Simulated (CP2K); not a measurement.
# Inner-shell spectrum of 2-methoxypyridine, part 2 of 2

Wanted: line positions and strengths at the O K edge of 2-methoxypyridine.

CP2K 2026.2; core excitations of 2-methoxypyridine by linear-response TDDFT with core-valence separation.

So far. Step 2 (Relaxing the start structure): The optimisation converged. Bond lengths (Å): C1–O2 1.445, O2–C3 1.365, C3–C4 1.409, C3–N8 1.333, C4–C5 1.387, C5–C6 1.404, C6–C7 1.391, C7–N8 1.350, C–H 1.088 to 1.098.

## Step 4: GW2X correction, O K edge

Level of this step: core excitations by linear-response TDDFT with core-valence separation, all-electron GAPW, PBEh(45%), GW2X correction of the core level (CP2K).

Changed: GW2X switched on. The orbitals of the earlier run with this functional and basis are copied in, so most of the SCF is skipped.

run.inp

```
&GLOBAL
  PROJECT mol
  RUN_TYPE ENERGY
  PRINT_LEVEL LOW
  PREFERRED_DIAG_LIBRARY SCALAPACK
&END GLOBAL
&FORCE_EVAL
  &DFT
    BASIS_SET_FILE_NAME EMSL_BASIS_SETS
    POTENTIAL_FILE_NAME POTENTIAL
    AUTO_BASIS RI_XAS MEDIUM
    CHARGE 0
    &MGRID
      CUTOFF 300
      REL_CUTOFF 50
      NGRIDS 5
    &END MGRID
    &QS
      METHOD GAPW
    &END QS
    &POISSON
      PERIODIC NONE
      PSOLVER WAVELET
    &END POISSON
    &SCF
      SCF_GUESS RESTART
      EPS_SCF 1.0E-07
      MAX_SCF 60
    &END SCF
    &XC
      &XC_FUNCTIONAL
        &HYB_GGA_XC_PBEH
          _BETA 0.45
        &END HYB_GGA_XC_PBEH
      &END XC_FUNCTIONAL
      &HF
        FRACTION 0.45
        &MEMORY
          MAX_MEMORY 4800
        &END MEMORY
      &END HF
    &END XC
    &XAS_TDP
      &DONOR_STATES
        DEFINE_EXCITED BY_INDEX
        ATOM_LIST 2
        STATE_TYPES 1s
        N_SEARCH 8
        LOCALIZE
      &END DONOR_STATES
      TAMM_DANCOFF T
      N_EXCITED 30
      GRID O 150 200
      &KERNEL
        RI_REGION 3
        &XC_FUNCTIONAL
          &HYB_GGA_XC_PBEH
            _BETA 0.45
          &END HYB_GGA_XC_PBEH
        &END XC_FUNCTIONAL
        &EXACT_EXCHANGE
          FRACTION 0.45
        &END EXACT_EXCHANGE
      &END KERNEL
      &GW2X
      &END GW2X
    &END XAS_TDP
    &LOCALIZE
    &END LOCALIZE
  &END DFT
  &SUBSYS
    &CELL
      ABC 15 15 15
      PERIODIC NONE
    &END CELL
    &TOPOLOGY
      &CENTER_COORDINATES
      &END CENTER_COORDINATES
    &END TOPOLOGY
    &COORD
      C    -2.586620    0.432053   -0.624896
      O    -1.432530   -0.268276   -1.140432
      C    -0.288091   -0.168315   -0.403044
      C     0.854197   -0.814875   -0.916053
      C     2.027504   -0.731418   -0.180254
      C     2.035085   -0.017254    1.028512
      C     0.851496    0.589180    1.435422
      N    -0.302203    0.521121    0.738046
      H    -3.376400    0.251514   -1.360961
      H    -2.873803    0.040518    0.359611
      H    -2.381337    1.506915   -0.530959
      H     0.795160   -1.352620   -1.860257
      H     2.933883   -1.217149   -0.542458
      H     2.936189    0.066895    1.633163
      H     0.807468    1.161711    2.364558
    &END COORD
    &KIND C
      BASIS_SET aug-cc-pVDZ
      POTENTIAL ALL
    &END KIND
    &KIND O
      BASIS_SET aug-cc-pVDZ
      POTENTIAL ALL
    &END KIND
    &KIND N
      BASIS_SET aug-cc-pVDZ
      POTENTIAL ALL
    &END KIND
    &KIND H
      BASIS_SET aug-cc-pVDZ
      POTENTIAL ALL
    &END KIND
  &END SUBSYS
&END FORCE_EVAL
```

Run with:

```console
$ OMP_NUM_THREADS=2 cp2k.psmp -i run.inp -o run.out
```

Numbers of over 12 decimals in the logs are rounded to 6 here.

What it wrote:

```text
 [... SCF ...]
 Total energy:                                              -362.470714
 [...]
  # Start of calculations for donor state of type 1s for atom   2 of kind O
    The following localized MO(s) have been associated with the donor state(s)
    based on the overlap with the components of a minimal STO basis:
                                             Spin   MO index     overlap(sum)
                                                1          1          0.99496
    The next best overlap for spin 1 is 0.00000 for MO with index    1
    Mulliken population analysis retricted to the associated MO(s) yields:
                                                  Spin  MO index     charge
                                                     1         1      0.995
    - GW2X correction for donor MO with spin  1 and MO index    1:
                             iteration                convergence (eV)
                                     1                       16.904937
                                     2                        4.853533
                                     3                        0.133934
                                     4                        0.000083
      Final GW2X shift for this donor MO (eV):   4.614988
    Calculations done:
    First singlet XAS excitation energy (eV):                535.673512
    Ionization potentials for XPS (GW2X):                    538.597277
  !===========================================================================!
  !     End of TDDFPT driven X-rays absorption spectroscopy calculations      !
  !===========================================================================!
 ENERGY| Total FORCE_EVAL ( QS ) energy [hartree]           -360.612031
```

Elapsed: 57 s, on 2 threads of AMD EPYC 7B13 (Zen 3), shared host; peak memory 3.6 GiB; 1.7 min of CPU time.

The closing ENERGY line (-360.612 Ha) differs from the SCF total energy (-362.471 Ha); it is printed after the GW2X step and isn't used here.

Against PBEh(45%) in aug-cc-pVDZ, the leading line moves by +4.61 eV, to 535.67 eV.

```
atom  GW2X shift (eV)  core ionisation energy (eV)  leading line (eV)  term value (eV)
  O2             4.61                       538.60             535.67             2.93
```

## Step 5: Another basis, O K edge

Changed: basis from aug-cc-pVDZ to pc-1.

run.inp

```
&GLOBAL
  PROJECT mol
  RUN_TYPE ENERGY
  PRINT_LEVEL LOW
  PREFERRED_DIAG_LIBRARY SCALAPACK
&END GLOBAL
&FORCE_EVAL
  &DFT
    BASIS_SET_FILE_NAME EMSL_BASIS_SETS
    POTENTIAL_FILE_NAME POTENTIAL
    AUTO_BASIS RI_XAS MEDIUM
    CHARGE 0
    &MGRID
      CUTOFF 300
      REL_CUTOFF 50
      NGRIDS 5
    &END MGRID
    &QS
      METHOD GAPW
    &END QS
    &POISSON
      PERIODIC NONE
      PSOLVER WAVELET
    &END POISSON
    &SCF
      SCF_GUESS ATOMIC
      EPS_SCF 1.0E-07
      MAX_SCF 60
    &END SCF
    &XC
      &XC_FUNCTIONAL
        &HYB_GGA_XC_PBEH
          _BETA 0.45
        &END HYB_GGA_XC_PBEH
      &END XC_FUNCTIONAL
      &HF
        FRACTION 0.45
        &MEMORY
          MAX_MEMORY 4800
        &END MEMORY
      &END HF
    &END XC
    &XAS_TDP
      &DONOR_STATES
        DEFINE_EXCITED BY_INDEX
        ATOM_LIST 2
        STATE_TYPES 1s
        N_SEARCH 8
        LOCALIZE
      &END DONOR_STATES
      TAMM_DANCOFF T
      N_EXCITED 30
      GRID O 150 200
      &KERNEL
        RI_REGION 3
        &XC_FUNCTIONAL
          &HYB_GGA_XC_PBEH
            _BETA 0.45
          &END HYB_GGA_XC_PBEH
        &END XC_FUNCTIONAL
        &EXACT_EXCHANGE
          FRACTION 0.45
        &END EXACT_EXCHANGE
      &END KERNEL
    &END XAS_TDP
    &LOCALIZE
    &END LOCALIZE
  &END DFT
  &SUBSYS
    &CELL
      ABC 15 15 15
      PERIODIC NONE
    &END CELL
    &TOPOLOGY
      &CENTER_COORDINATES
      &END CENTER_COORDINATES
    &END TOPOLOGY
    &COORD
      C    -2.586620    0.432053   -0.624896
      O    -1.432530   -0.268276   -1.140432
      C    -0.288091   -0.168315   -0.403044
      C     0.854197   -0.814875   -0.916053
      C     2.027504   -0.731418   -0.180254
      C     2.035085   -0.017254    1.028512
      C     0.851496    0.589180    1.435422
      N    -0.302203    0.521121    0.738046
      H    -3.376400    0.251514   -1.360961
      H    -2.873803    0.040518    0.359611
      H    -2.381337    1.506915   -0.530959
      H     0.795160   -1.352620   -1.860257
      H     2.933883   -1.217149   -0.542458
      H     2.936189    0.066895    1.633163
      H     0.807468    1.161711    2.364558
    &END COORD
    &KIND C
      BASIS_SET pc-1
      POTENTIAL ALL
    &END KIND
    &KIND O
      BASIS_SET pc-1
      POTENTIAL ALL
    &END KIND
    &KIND N
      BASIS_SET pc-1
      POTENTIAL ALL
    &END KIND
    &KIND H
      BASIS_SET pc-1
      POTENTIAL ALL
    &END KIND
  &END SUBSYS
&END FORCE_EVAL
```

What it wrote:

```text
 [... SCF ...]
 Total energy:                                              -362.344709
 [...]
  # Start of calculations for donor state of type 1s for atom   2 of kind O
    The following localized MO(s) have been associated with the donor state(s)
    based on the overlap with the components of a minimal STO basis:
                                             Spin   MO index     overlap(sum)
                                                1          1          0.99842
    The next best overlap for spin 1 is 0.00000 for MO with index    1
    Mulliken population analysis retricted to the associated MO(s) yields:
                                                  Spin  MO index     charge
                                                     1         1      0.999
    Calculations done:
    First singlet XAS excitation energy (eV):                530.253050
  !===========================================================================!
  !     End of TDDFPT driven X-rays absorption spectroscopy calculations      !
  !===========================================================================!
 ENERGY| Total FORCE_EVAL ( QS ) energy [hartree]           -362.344709
```

Elapsed: 98 s, on 2 threads; peak memory 1.9 GiB; 2.6 min of CPU time.

Against PBEh(45%) in aug-cc-pVDZ, the leading line moves by -0.81 eV, to 530.25 eV; the strength of O2's goes from 0.0121 to 0.0128. The next line of O2 over the strength cut lies 1.49 eV higher, against 1.15.

```
              atom  energy (eV)  states  strength, one atom
O2 (bonded to 2 C)       530.25       1              0.0128
                         531.74       1              0.0312
                         533.40       1              0.0132
                         533.52       1              0.0149
```

## Step 6: The O K edge level by level

```
           level  exact exchange (%)  O2 (eV)
       PBEh(45%)                  45   531.06
PBEh(45%) + GW2X                  45   535.67
```

Leading lines.

## Step 7: What came out

| Item | Value |
| --- | --- |
| O 1s ionisation energy, PBEh(45%) + GW2X | O2 538.60 eV |
| O K edge, leading lines, PBEh(45%) + GW2X | O2 535.67 eV |

What this shows: Lines are vertical, at one geometry, with no vibrational structure. GW2X ionisation energies and lines can be off by 1 to 2 eV either way, and a good line position may hide errors that cancel. These values hold no scalar relativity, about 0.4 eV for O 1s. Rydberg lines, and the discretised continuum above threshold, depend on the basis and the box.

[Banner, clock and machine lines of the logs are left out without a mark of their own.]

[Logs are printed without paths, hosts, clocks, repeated set-up lines and the standing remarks that a program may print on its own settings, such as how far it seeks lower states.]

[Hosts, paths, dates, database ids (printed as entryN), source tags and the programs' standing remarks are cut or masked in the printed files.]
